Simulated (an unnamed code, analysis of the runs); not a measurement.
# linear Al chain: one bond drawn out, part 3 of 4

Wanted: the passage from contact to tunnelling in a linear Al chain.

unnamed code; DFT PBEsol, plane waves, PAW; relaxation of a chain's period (the session's first sound run).

So far, conductance of the junction (G₀): step 4 (the open system, stretch of the bond -0.2 Å) 1.97; step 5 (stretch of the bond 0.3 Å) 1.93.

### 7. Transmission, stretch of the bond 0.7 Å

This step: DFT PBEsol, plane waves, PAW; transmission of a junction in a chain (unnamed code).

The bond is now opened by 0.7 Å, the other bonds kept.

The cell differs from the one that the last finished run ended in (c 31.596 → 31.996 Å).

Contents of input.yaml:

```yaml
crystal:
  lattice:
    - [7.5, 0.0, 0.0]
    - [0.0, 7.5, 0.0]
    - [0.0, 0.0, 31.9963828864]
  atoms:
    - { symbol: Al, position: [0.5, 0.5, 0.0] }
    - { symbol: Al, position: [0.5, 0.5, 0.075240194] }
    - { symbol: Al, position: [0.5, 0.5, 0.150480389] }
    - { symbol: Al, position: [0.5, 0.5, 0.225720583] }
    - { symbol: Al, position: [0.5, 0.5, 0.300960778] }
    - { symbol: Al, position: [0.5, 0.5, 0.376200972] }
    - { symbol: Al, position: [0.5, 0.5, 0.473318639] }
    - { symbol: Al, position: [0.5, 0.5, 0.548558834] }
    - { symbol: Al, position: [0.5, 0.5, 0.623799028] }
    - { symbol: Al, position: [0.5, 0.5, 0.699039222] }
    - { symbol: Al, position: [0.5, 0.5, 0.774279417] }
    - { symbol: Al, position: [0.5, 0.5, 0.849519611] }
    - { symbol: Al, position: [0.5, 0.5, 0.924759806] }
kpoints:
  mp_grid: { grid: [1, 1, 4] }
scf:
  occupations: { method: fermi_dirac, width: 0.05 }
hamiltonian:
  xc: pbesol
output:
  transmission:
    e_range: [-2, 2]
    de: 0.035
    kmesh: [1, 1]
    reduced_basis: true
    leads: [[12, 0]]
  dos: { projected: true, e_range: [-4, 3] }
  write_potential: true
  write_density: true
  volumetric_format: npy
```

Run with:

```console
> dft run input.yaml --threads 4 --pin off --max-ram 8192MiB --backend cpu --events-out ev --progress --plain --runs-dir out
```

Numbers of over 12 decimals in the logs are rounded to 6 here.

Output:

```text
[...]
Crystal: 13 atoms, lattice volume = 1799.797 Å³
Basis set: ecut = 420 eV, 35267 PW (Γ)
Bands: 33, of which v1, the nominal top of the filled ones, is band 20 counted from 1 (19 counted from 0)
Symmetry: 16 space group operations
[...]
k-points: 3 of 4
[...]
basis      : 497 plane waves across, 40 finite elements along
  points     : 1, standing for a mesh of 1 x 1
[...]
filled         : 2.0 meV over the level at which it is neutral
    channels       : 2.000000e0 a spin
[...]
junction   : crystal 0 to crystal 0, -1.90 to 27.69 Å
    transmission   : 1.588988e0 a spin
[...]
conductance    : 2.1691e14 S/m² at 300 K (2.1677e14 on every other energy)
[...]
resistance     : 9.8032e-4 Ω µm² beyond half of each lead's own
[key lines of the parts left out:]
SCF converged after 9 iterations
Free energy (F): -6790.209298 eV
Fermi energy:    -2.546686 eV
```

Run time: 13 s. Hardware: 4 threads of Intel Xeon Platinum 8488C (Sapphire Rapids), shared host; peak memory 1.7 GiB; 45 s of CPU time.

The conductance is 1.57 G₀, with 2 channels a spin open in the lead. The conductance is 0.82 times that of the last run that gave one. The lead's Hamiltonian steps by 5.3 meV, which the program lets pass, though it counts in the error estimate.

### 8. Transmission between the leads, stretch of the bond 1.2 Å

The bond is now opened by 1.2 Å, the other bonds kept.

The cell differs from the one that the last finished run ended in (c 31.996 → 32.496 Å).

input.yaml, the sections that differ from step 7:

```yaml
crystal:
  lattice:
    - [7.5, 0.0, 0.0]
    - [0.0, 7.5, 0.0]
    - [0.0, 0.0, 32.4963828864]
  atoms:
    - { symbol: Al, position: [0.5, 0.5, 0.0] }
    - { symbol: Al, position: [0.5, 0.5, 0.074082524] }
    - { symbol: Al, position: [0.5, 0.5, 0.148165048] }
    - { symbol: Al, position: [0.5, 0.5, 0.222247572] }
    - { symbol: Al, position: [0.5, 0.5, 0.296330096] }
    - { symbol: Al, position: [0.5, 0.5, 0.37041262] }
    - { symbol: Al, position: [0.5, 0.5, 0.481422331] }
    - { symbol: Al, position: [0.5, 0.5, 0.555504855] }
    - { symbol: Al, position: [0.5, 0.5, 0.62958738] }
    - { symbol: Al, position: [0.5, 0.5, 0.703669904] }
    - { symbol: Al, position: [0.5, 0.5, 0.777752428] }
    - { symbol: Al, position: [0.5, 0.5, 0.851834952] }
    - { symbol: Al, position: [0.5, 0.5, 0.925917476] }
# kpoints, scf, hamiltonian, output: as in step 7
```

Output:

```text
[...]
Crystal: 13 atoms, lattice volume = 1827.922 Å³
Basis set: ecut = 420 eV, 35749 PW (Γ)
Bands: 33, of which v1, the nominal top of the filled ones, is band 20 counted from 1 (19 counted from 0)
Symmetry: 16 space group operations
[...]
k-points: 3 of 4
[...]
points     : 1, standing for a mesh of 1 x 1
[...]
filled         : 12.5 meV under the level at which it is neutral
    channels       : 2.000000e0 a spin
[...]
junction   : crystal 0 to crystal 0, -1.90 to 28.19 Å
    transmission   : 7.600297e-1 a spin
[...]
conductance    : 1.0113e14 S/m² at 300 K (1.0088e14 on every other energy)
[...]
resistance     : 6.2581e-3 Ω µm² beyond half of each lead's own
[key lines of the parts left out:]
SCF converged after 11 iterations
Free energy (F): -6789.552026 eV
Fermi energy:    -2.553070 eV
```

The job ended after 14 s (4 threads; peak memory 1.8 GiB; 52 s of CPU time).

The conductance is 0.734 G₀, with 2 channels a spin open in the lead. The conductance is 0.47 times that of the last run that gave one. The lead's Hamiltonian steps by 13.6 meV, which the program lets pass, though it counts in the error estimate.

### 9. The open system, stretch of the bond 1.8 Å

The bond is now opened by 1.8 Å, the other bonds kept.

The cell differs from the one that the last finished run ended in (c 32.496 → 33.096 Å).

Contents of input.yaml:

```yaml
crystal:
  lattice:
    - [7.5, 0.0, 0.0]
    - [0.0, 7.5, 0.0]
    - [0.0, 0.0, 33.0963828864]
  atoms:
    - { symbol: Al, position: [0.5, 0.5, 0.0] }
    - { symbol: Al, position: [0.5, 0.5, 0.072739492] }
    - { symbol: Al, position: [0.5, 0.5, 0.145478983] }
    - { symbol: Al, position: [0.5, 0.5, 0.218218475] }
    - { symbol: Al, position: [0.5, 0.5, 0.290957967] }
    - { symbol: Al, position: [0.5, 0.5, 0.363697458] }
    - { symbol: Al, position: [0.5, 0.5, 0.490823558] }
    - { symbol: Al, position: [0.5, 0.5, 0.56356305] }
    - { symbol: Al, position: [0.5, 0.5, 0.636302542] }
    - { symbol: Al, position: [0.5, 0.5, 0.709042033] }
    - { symbol: Al, position: [0.5, 0.5, 0.781781525] }
    - { symbol: Al, position: [0.5, 0.5, 0.854521017] }
    - { symbol: Al, position: [0.5, 0.5, 0.927260508] }
kpoints:
  mp_grid: { grid: [1, 1, 4] }
scf:
  occupations: { method: fermi_dirac, width: 0.05 }
hamiltonian:
  xc: pbesol
output:
  transmission:
    e_range: [-2, 2]
    de: 0.035
    kmesh: [1, 1]
    reduced_basis: true
    leads: [[12, 0]]
  dos: { projected: true, e_range: [-4, 3] }
  write_potential: true
  write_density: true
  volumetric_format: npy
  elf: true
```

Output:

```text
[...]
Crystal: 13 atoms, lattice volume = 1861.672 Å³
Basis set: ecut = 420 eV, 36399 PW (Γ)
Bands: 33, of which v1, the nominal top of the filled ones, is band 20 counted from 1 (19 counted from 0)
Symmetry: 16 space group operations
[...]
k-points: 3 of 4
[...]
points     : 1, standing for a mesh of 1 x 1
[...]
filled         : 25.6 meV under the level at which it is neutral
    channels       : 2.000000e0 a spin
[...]
junction   : crystal 0 to crystal 0, -1.90 to 28.79 Å
    transmission   : 1.112704e-1 a spin
[...]
conductance    : 1.4442e13 S/m² at 300 K (1.4376e13 on every other energy)
[...]
resistance     : 6.5613e-2 Ω µm² beyond half of each lead's own
[key lines of the parts left out:]
SCF converged after 12 iterations
Free energy (F): -6789.332261 eV
Fermi energy:    -2.586228 eV
```

Wall time 15 s (4 threads); peak memory 1.8 GiB; 54 s of CPU time.

Table of transmission, one spin by energy, zero at the Fermi level:

energy (eV), transmission, one spin and a bar:
```
    -2.00      0.072 #####
    -1.90      0.073 #####
    -1.79      0.072 #####
    -1.69      0.070 #####
    -1.58      0.065 #####
    -1.48      0.057 ####
    -1.37      0.043 ###
    -1.23      0.005 
    -1.12      0.000 
    -1.02      0.000 
    -0.92      0.000 
    -0.81      0.000 
    -0.70      0.000 
    -0.60      0.000 
    -0.49      0.000 
    -0.39      0.000 
    -0.28      0.004 
    -0.18      0.022 ##
    -0.07      0.082 ######
    -0.01      0.111 ########
     0.03      0.112 ########
     0.07      0.106 ########
     0.17      0.083 ######
     0.28      0.069 #####
     0.38      0.066 #####
     0.48      0.067 #####
     0.59      0.072 #####
     0.69      0.078 ######
     0.80      0.084 ######
     0.91      0.098 #######
     1.01      0.133 ##########
     1.11      0.166 ############
     1.22      0.196 ##############
     1.36      0.236 #################
     1.47      0.265 ###################
     1.57      0.294 #####################
     1.68      0.324 #######################
     1.78      0.354 #########################
     1.89      0.385 ############################
     1.99      0.417 ##############################
```

The conductance is 0.105 G₀, with 2 channels a spin open in the lead. The conductance is 0.14 times that of the last run that gave one. The lead's Hamiltonian steps by 19.0 meV, which the program lets pass, though it counts in the error estimate. The largest term of the program's error estimate is 8 %.

### 10. Conductance and thermopower from T(E)

This step: Landauer integrals over the computed T(E), interpolated linearly between its energies (analysis of the runs above).

This step gave:

- conductance at 300 K, interpolated from T(E): 0.1043 G₀
- thermopower at 300 K: -10.46 μV/K
- Lorenz number over L0: 0.8377

T(E) held rigid; rough near sharp steps of T(E). The conductance at 300 K by shift of the leads' level:

```tsv
shift of the leads' level (eV)	conductance at 300 K (G₀)
-1.65	0.0685
-1.55	0.0629
-1.40	0.0466
-1.30	0.0264
-0.35	0.00146
-0.25	0.00981
-0.15	0.0391
0.00	0.104
0.10	0.0974
0.20	0.0789
0.35	0.0668
0.45	0.0668
0.60	0.0724
0.70	0.0779
0.80	0.0844
0.95	0.114
1.05	0.146
1.15	0.176
1.30	0.219
1.40	0.247
1.55	0.288
1.65	0.316
```

T(E) held rigid; rough near sharp steps of T(E). Table of thermopower at 300 K by shift of the leads' level:

```tsv
shift of the leads' level (eV)	thermopower at 300 K (μV/K)
-1.65	4.48
-1.55	8.51
-1.50	11.8
-1.40	24.8
-1.30	66.4
-1.20	214
-0.35	-209
-0.25	-119
-0.15	-83.2
-0.05	-32.3
0.00	-10.5
0.10	13.3
0.20	13.7
0.25	10.1
0.35	2.79
0.45	-2.05
0.55	-4.45
0.60	-5.03
0.70	-5.60
0.80	-7.43
0.85	-12.0
0.95	-19.7
1.05	-15.6
1.15	-12.2
1.20	-11.1
1.30	-9.41
1.40	-8.26
1.50	-7.42
1.55	-7.09
1.65	-6.54
```

The two levels move by half the bias each and T(E) is held rigid. Current from the zero-bias T(E) against bias:

```tsv
bias (V)	current from the zero-bias T(E) (μA)
0.000	0
0.100	0.790
0.200	1.49
0.300	2.04
0.400	2.48
0.500	2.83
0.600	3.13
0.700	3.40
0.800	3.66
0.900	3.92
1.000	4.18
1.100	4.45
1.200	4.72
1.300	5.01
1.400	5.30
1.500	5.61
1.600	5.93
1.700	6.27
1.800	6.63
1.900	7.04
2.000	7.52
```

The thermopower is -10.5 μV/K. The Lorenz ratio is 0.84, where the Wiedemann-Franz law gives 1. Moving the level by up to 0.1 eV either way gives -58 to 13 μV/K.

### 11. Transmission, stretch of the bond 2.5 Å

This step: DFT PBEsol, plane waves, PAW; transmission of a junction in a chain (unnamed code).

The bond is now opened by 2.5 Å, the other bonds kept.

The cell differs from the one that the last finished run ended in (c 33.096 → 33.796 Å).

Contents of input.yaml:

```yaml
crystal:
  lattice:
    - [7.5, 0.0, 0.0]
    - [0.0, 7.5, 0.0]
    - [0.0, 0.0, 33.7963828864]
  atoms:
    - { symbol: Al, position: [0.5, 0.5, 0.0] }
    - { symbol: Al, position: [0.5, 0.5, 0.071232891] }
    - { symbol: Al, position: [0.5, 0.5, 0.142465783] }
    - { symbol: Al, position: [0.5, 0.5, 0.213698674] }
    - { symbol: Al, position: [0.5, 0.5, 0.284931565] }
    - { symbol: Al, position: [0.5, 0.5, 0.356164456] }
    - { symbol: Al, position: [0.5, 0.5, 0.501369761] }
    - { symbol: Al, position: [0.5, 0.5, 0.572602652] }
    - { symbol: Al, position: [0.5, 0.5, 0.643835544] }
    - { symbol: Al, position: [0.5, 0.5, 0.715068435] }
    - { symbol: Al, position: [0.5, 0.5, 0.786301326] }
    - { symbol: Al, position: [0.5, 0.5, 0.857534217] }
    - { symbol: Al, position: [0.5, 0.5, 0.928767109] }
kpoints:
  mp_grid: { grid: [1, 1, 4] }
scf:
  occupations: { method: fermi_dirac, width: 0.05 }
hamiltonian:
  xc: pbesol
output:
  transmission:
    e_range: [-2, 2]
    de: 0.035
    kmesh: [1, 1]
    reduced_basis: true
    leads: [[12, 0]]
  dos: { projected: true, e_range: [-4, 3] }
  write_potential: true
  write_density: true
  volumetric_format: npy
```

Output:

```text
[...]
Crystal: 13 atoms, lattice volume = 1901.047 Å³
Basis set: ecut = 420 eV, 37185 PW (Γ)
Bands: 33, of which v1, the nominal top of the filled ones, is band 20 counted from 1 (19 counted from 0)
Symmetry: 16 space group operations
[...]
k-points: 3 of 4
[...]
points     : 1, standing for a mesh of 1 x 1
[...]
filled         : 27.5 meV under the level at which it is neutral
    channels       : 2.000000e0 a spin
[...]
junction   : crystal 0 to crystal 0, -1.90 to 29.49 Å
    transmission   : 1.248139e-2 a spin
[...]
conductance    : 1.6248e12 S/m² at 300 K (1.6180e12 on every other energy)
[...]
resistance     : 6.1183e-1 Ω µm² beyond half of each lead's own
[key lines of the parts left out:]
SCF converged after 12 iterations
Free energy (F): -6789.287158 eV
Fermi energy:    -2.635071 eV
```

Elapsed: 15 s, on 4 threads; peak memory 1.8 GiB.

Table of transmission, one spin by energy, zero at the Fermi level:

```tsv
energy (eV)	transmission, one spin
-2.00	0.0104
-1.90	0.0107
-1.79	0.0107
-1.69	0.0104
-1.58	0.00971
-1.48	0.00840
-1.37	0.00621
-1.23	9.6e-4
-1.12	0
-1.02	0
-0.92	0
-0.81	0
-0.70	0
-0.60	0
-0.49	0
-0.39	0
-0.28	3.5e-4
-0.18	0.00201
-0.07	0.00835
-0.01	0.0125
0.07	0.0126
0.17	0.0102
0.28	0.00877
0.38	0.00853
0.48	0.00901
0.59	0.00994
0.69	0.0111
0.80	0.0125
0.91	0.0158
1.01	0.0260
1.11	0.0357
1.22	0.0453
1.36	0.0582
1.47	0.0683
1.57	0.0789
1.68	0.0903
1.78	0.103
1.89	0.116
1.99	0.131
```

The conductance is 0.0118 G₀, with 2 channels a spin open in the lead. The conductance is 0.11 times that of the last run that gave one. The lead's Hamiltonian steps by 19.3 meV, which the program lets pass, though it counts in the error estimate. The largest term of the program's error estimate is 11 %.

### 12. Transmission, stretch of the bond 3.3 Å

The bond is now opened by 3.3 Å, the other bonds kept.

The cell differs from the one that the last finished run ended in (c 33.796 → 34.596 Å).

input.yaml, the sections that differ from step 11:

```yaml
crystal:
  lattice:
    - [7.5, 0.0, 0.0]
    - [0.0, 7.5, 0.0]
    - [0.0, 0.0, 34.5963828864]
  atoms:
    - { symbol: Al, position: [0.5, 0.5, 0.0] }
    - { symbol: Al, position: [0.5, 0.5, 0.069585716] }
    - { symbol: Al, position: [0.5, 0.5, 0.139171432] }
    - { symbol: Al, position: [0.5, 0.5, 0.208757147] }
    - { symbol: Al, position: [0.5, 0.5, 0.278342863] }
    - { symbol: Al, position: [0.5, 0.5, 0.347928579] }
    - { symbol: Al, position: [0.5, 0.5, 0.512899989] }
    - { symbol: Al, position: [0.5, 0.5, 0.582485705] }
    - { symbol: Al, position: [0.5, 0.5, 0.652071421] }
    - { symbol: Al, position: [0.5, 0.5, 0.721657137] }
    - { symbol: Al, position: [0.5, 0.5, 0.791242853] }
    - { symbol: Al, position: [0.5, 0.5, 0.860828568] }
    - { symbol: Al, position: [0.5, 0.5, 0.930414284] }
# kpoints, scf, hamiltonian, output: as in step 11
```

Output:

```text
[...]
Crystal: 13 atoms, lattice volume = 1946.047 Å³
Basis set: ecut = 420 eV, 38091 PW (Γ)
Bands: 33, of which v1, the nominal top of the filled ones, is band 20 counted from 1 (19 counted from 0)
Symmetry: 16 space group operations
[...]
k-points: 3 of 4
[...]
basis      : 497 plane waves across, 43 finite elements along
  points     : 1, standing for a mesh of 1 x 1
[...]
filled         : 27.5 meV under the level at which it is neutral
    channels       : 2.000000e0 a spin
[...]
junction   : crystal 0 to crystal 0, -1.90 to 30.29 Å
    transmission   : 1.397885e-3 a spin
[...]
conductance    : 1.8241e11 S/m² at 300 K (1.8170e11 on every other energy)
[...]
resistance     : 5.4784e0 Ω µm² beyond half of each lead's own
[key lines of the parts left out:]
SCF converged after 10 iterations
Free energy (F): -6789.273869 eV
Fermi energy:    -2.680609 eV
```

Wall time 15 s (4 threads); peak memory 1.9 GiB.

Table of transmission, one spin by energy, zero at the Fermi level:

energy (eV), transmission, one spin and a bar:
```
   -2.000     0.0013 #
   -1.790     0.0014 #
   -1.615     0.0013 #
   -1.405     0.0009 #
   -1.195     0.0000 
   -0.985     0.0000 
   -0.810     0.0000 
   -0.600     0.0000 
   -0.390     0.0000 
   -0.215     0.0001 
   -0.005     0.0014 #
    0.205     0.0011 #
    0.415     0.0011 #
    0.590     0.0013 #
    0.800     0.0016 ##
    1.010     0.0047 #####
    1.185     0.0086 #########
    1.395     0.0138 ###############
    1.605     0.0200 #####################
    1.815     0.0281 ##############################
```

The conductance is 0.00132 G₀, with 2 channels a spin open in the lead. The conductance is 0.11 times that of the last run that gave one. The lead's Hamiltonian steps by 19.4 meV, which the program lets pass, though it counts in the error estimate. The largest term of the program's error estimate is 11 %.

### 13. The open system, stretch of the bond 4.2 Å

The bond is now opened by 4.2 Å, the other bonds kept.

The cell differs from the one that the last finished run ended in (c 34.596 → 35.496 Å).

input.yaml, the sections that differ from step 12:

```yaml
crystal:
  lattice:
    - [7.5, 0.0, 0.0]
    - [0.0, 7.5, 0.0]
    - [0.0, 0.0, 35.4963828864]
  atoms:
    - { symbol: Al, position: [0.5, 0.5, 0.0] }
    - { symbol: Al, position: [0.5, 0.5, 0.067821391] }
    - { symbol: Al, position: [0.5, 0.5, 0.135642782] }
    - { symbol: Al, position: [0.5, 0.5, 0.203464173] }
    - { symbol: Al, position: [0.5, 0.5, 0.271285565] }
    - { symbol: Al, position: [0.5, 0.5, 0.339106956] }
    - { symbol: Al, position: [0.5, 0.5, 0.525250262] }
    - { symbol: Al, position: [0.5, 0.5, 0.593071653] }
    - { symbol: Al, position: [0.5, 0.5, 0.660893044] }
    - { symbol: Al, position: [0.5, 0.5, 0.728714435] }
    - { symbol: Al, position: [0.5, 0.5, 0.796535827] }
    - { symbol: Al, position: [0.5, 0.5, 0.864357218] }
    - { symbol: Al, position: [0.5, 0.5, 0.932178609] }
# kpoints, scf, hamiltonian, output: as in step 12
```

Output:

```text
[...]
Crystal: 13 atoms, lattice volume = 1996.672 Å³
Basis set: ecut = 420 eV, 39087 PW (Γ)
Bands: 33, of which v1, the nominal top of the filled ones, is band 20 counted from 1 (19 counted from 0)
Symmetry: 16 space group operations
[...]
k-points: 3 of 4
[...]
basis      : 497 plane waves across, 44 finite elements along
  points     : 1, standing for a mesh of 1 x 1
[...]
filled         : 27.4 meV under the level at which it is neutral
    channels       : 2.000000e0 a spin
[...]
junction   : crystal 0 to crystal 0, -1.90 to 31.19 Å
    transmission   : 1.269328e-4 a spin
[...]
conductance    : 1.6599e10 S/m² at 300 K (1.6538e10 on every other energy)
[...]
resistance     : 6.0241e1 Ω µm² beyond half of each lead's own
[key lines of the parts left out:]
SCF converged after 10 iterations
Free energy (F): -6789.270217 eV
Fermi energy:    -2.726444 eV
```

Wall time 15 s (4 threads); peak memory 1.9 GiB.

Transmission, one spin against energy, zero at the Fermi level:

```tsv
energy (eV)	transmission, one spin
-2.000	1.2e-4
-1.895	1.3e-4
-1.790	1.4e-4
-1.685	1.4e-4
-1.615	1.3e-4
-1.510	1.2e-4
-1.405	1.0e-4
-1.300	6.0e-5
-1.195	0
-1.090	0
-0.985	0
-0.915	0
-0.810	0
-0.705	0
-0.600	0
-0.495	0
-0.390	0
-0.285	3.1e-6
-0.215	1.0e-5
-0.110	5.5e-5
-0.005	1.3e-4
0.100	1.3e-4
0.205	1.1e-4
0.310	9.9e-5
0.415	1.0e-4
0.485	1.1e-4
0.590	1.3e-4
0.695	1.5e-4
0.800	1.8e-4
0.905	2.8e-4
1.010	7.3e-4
1.115	0.00119
1.185	0.00152
1.290	0.00207
1.395	0.00268
1.500	0.00340
1.605	0.00424
1.710	0.00525
1.815	0.00649
1.885	0.00747
```

The conductance is 1.2e-4 G₀, with 2 channels a spin open in the lead. The conductance is 0.091 times that of the last run that gave one. The lead's Hamiltonian steps by 19.5 meV, which the program lets pass, though it counts in the error estimate. The largest term of the program's error estimate is 12 %.

(Continued in part 4 of 4.)

[Logs are printed without paths, hosts, clocks, repeated set-up lines and the standing remarks that a program may print on its own settings, such as how far it seeks lower states.]

[Hosts, paths, dates, database ids (printed as entryN), source tags and the programs' standing remarks are cut or masked in the printed files.]
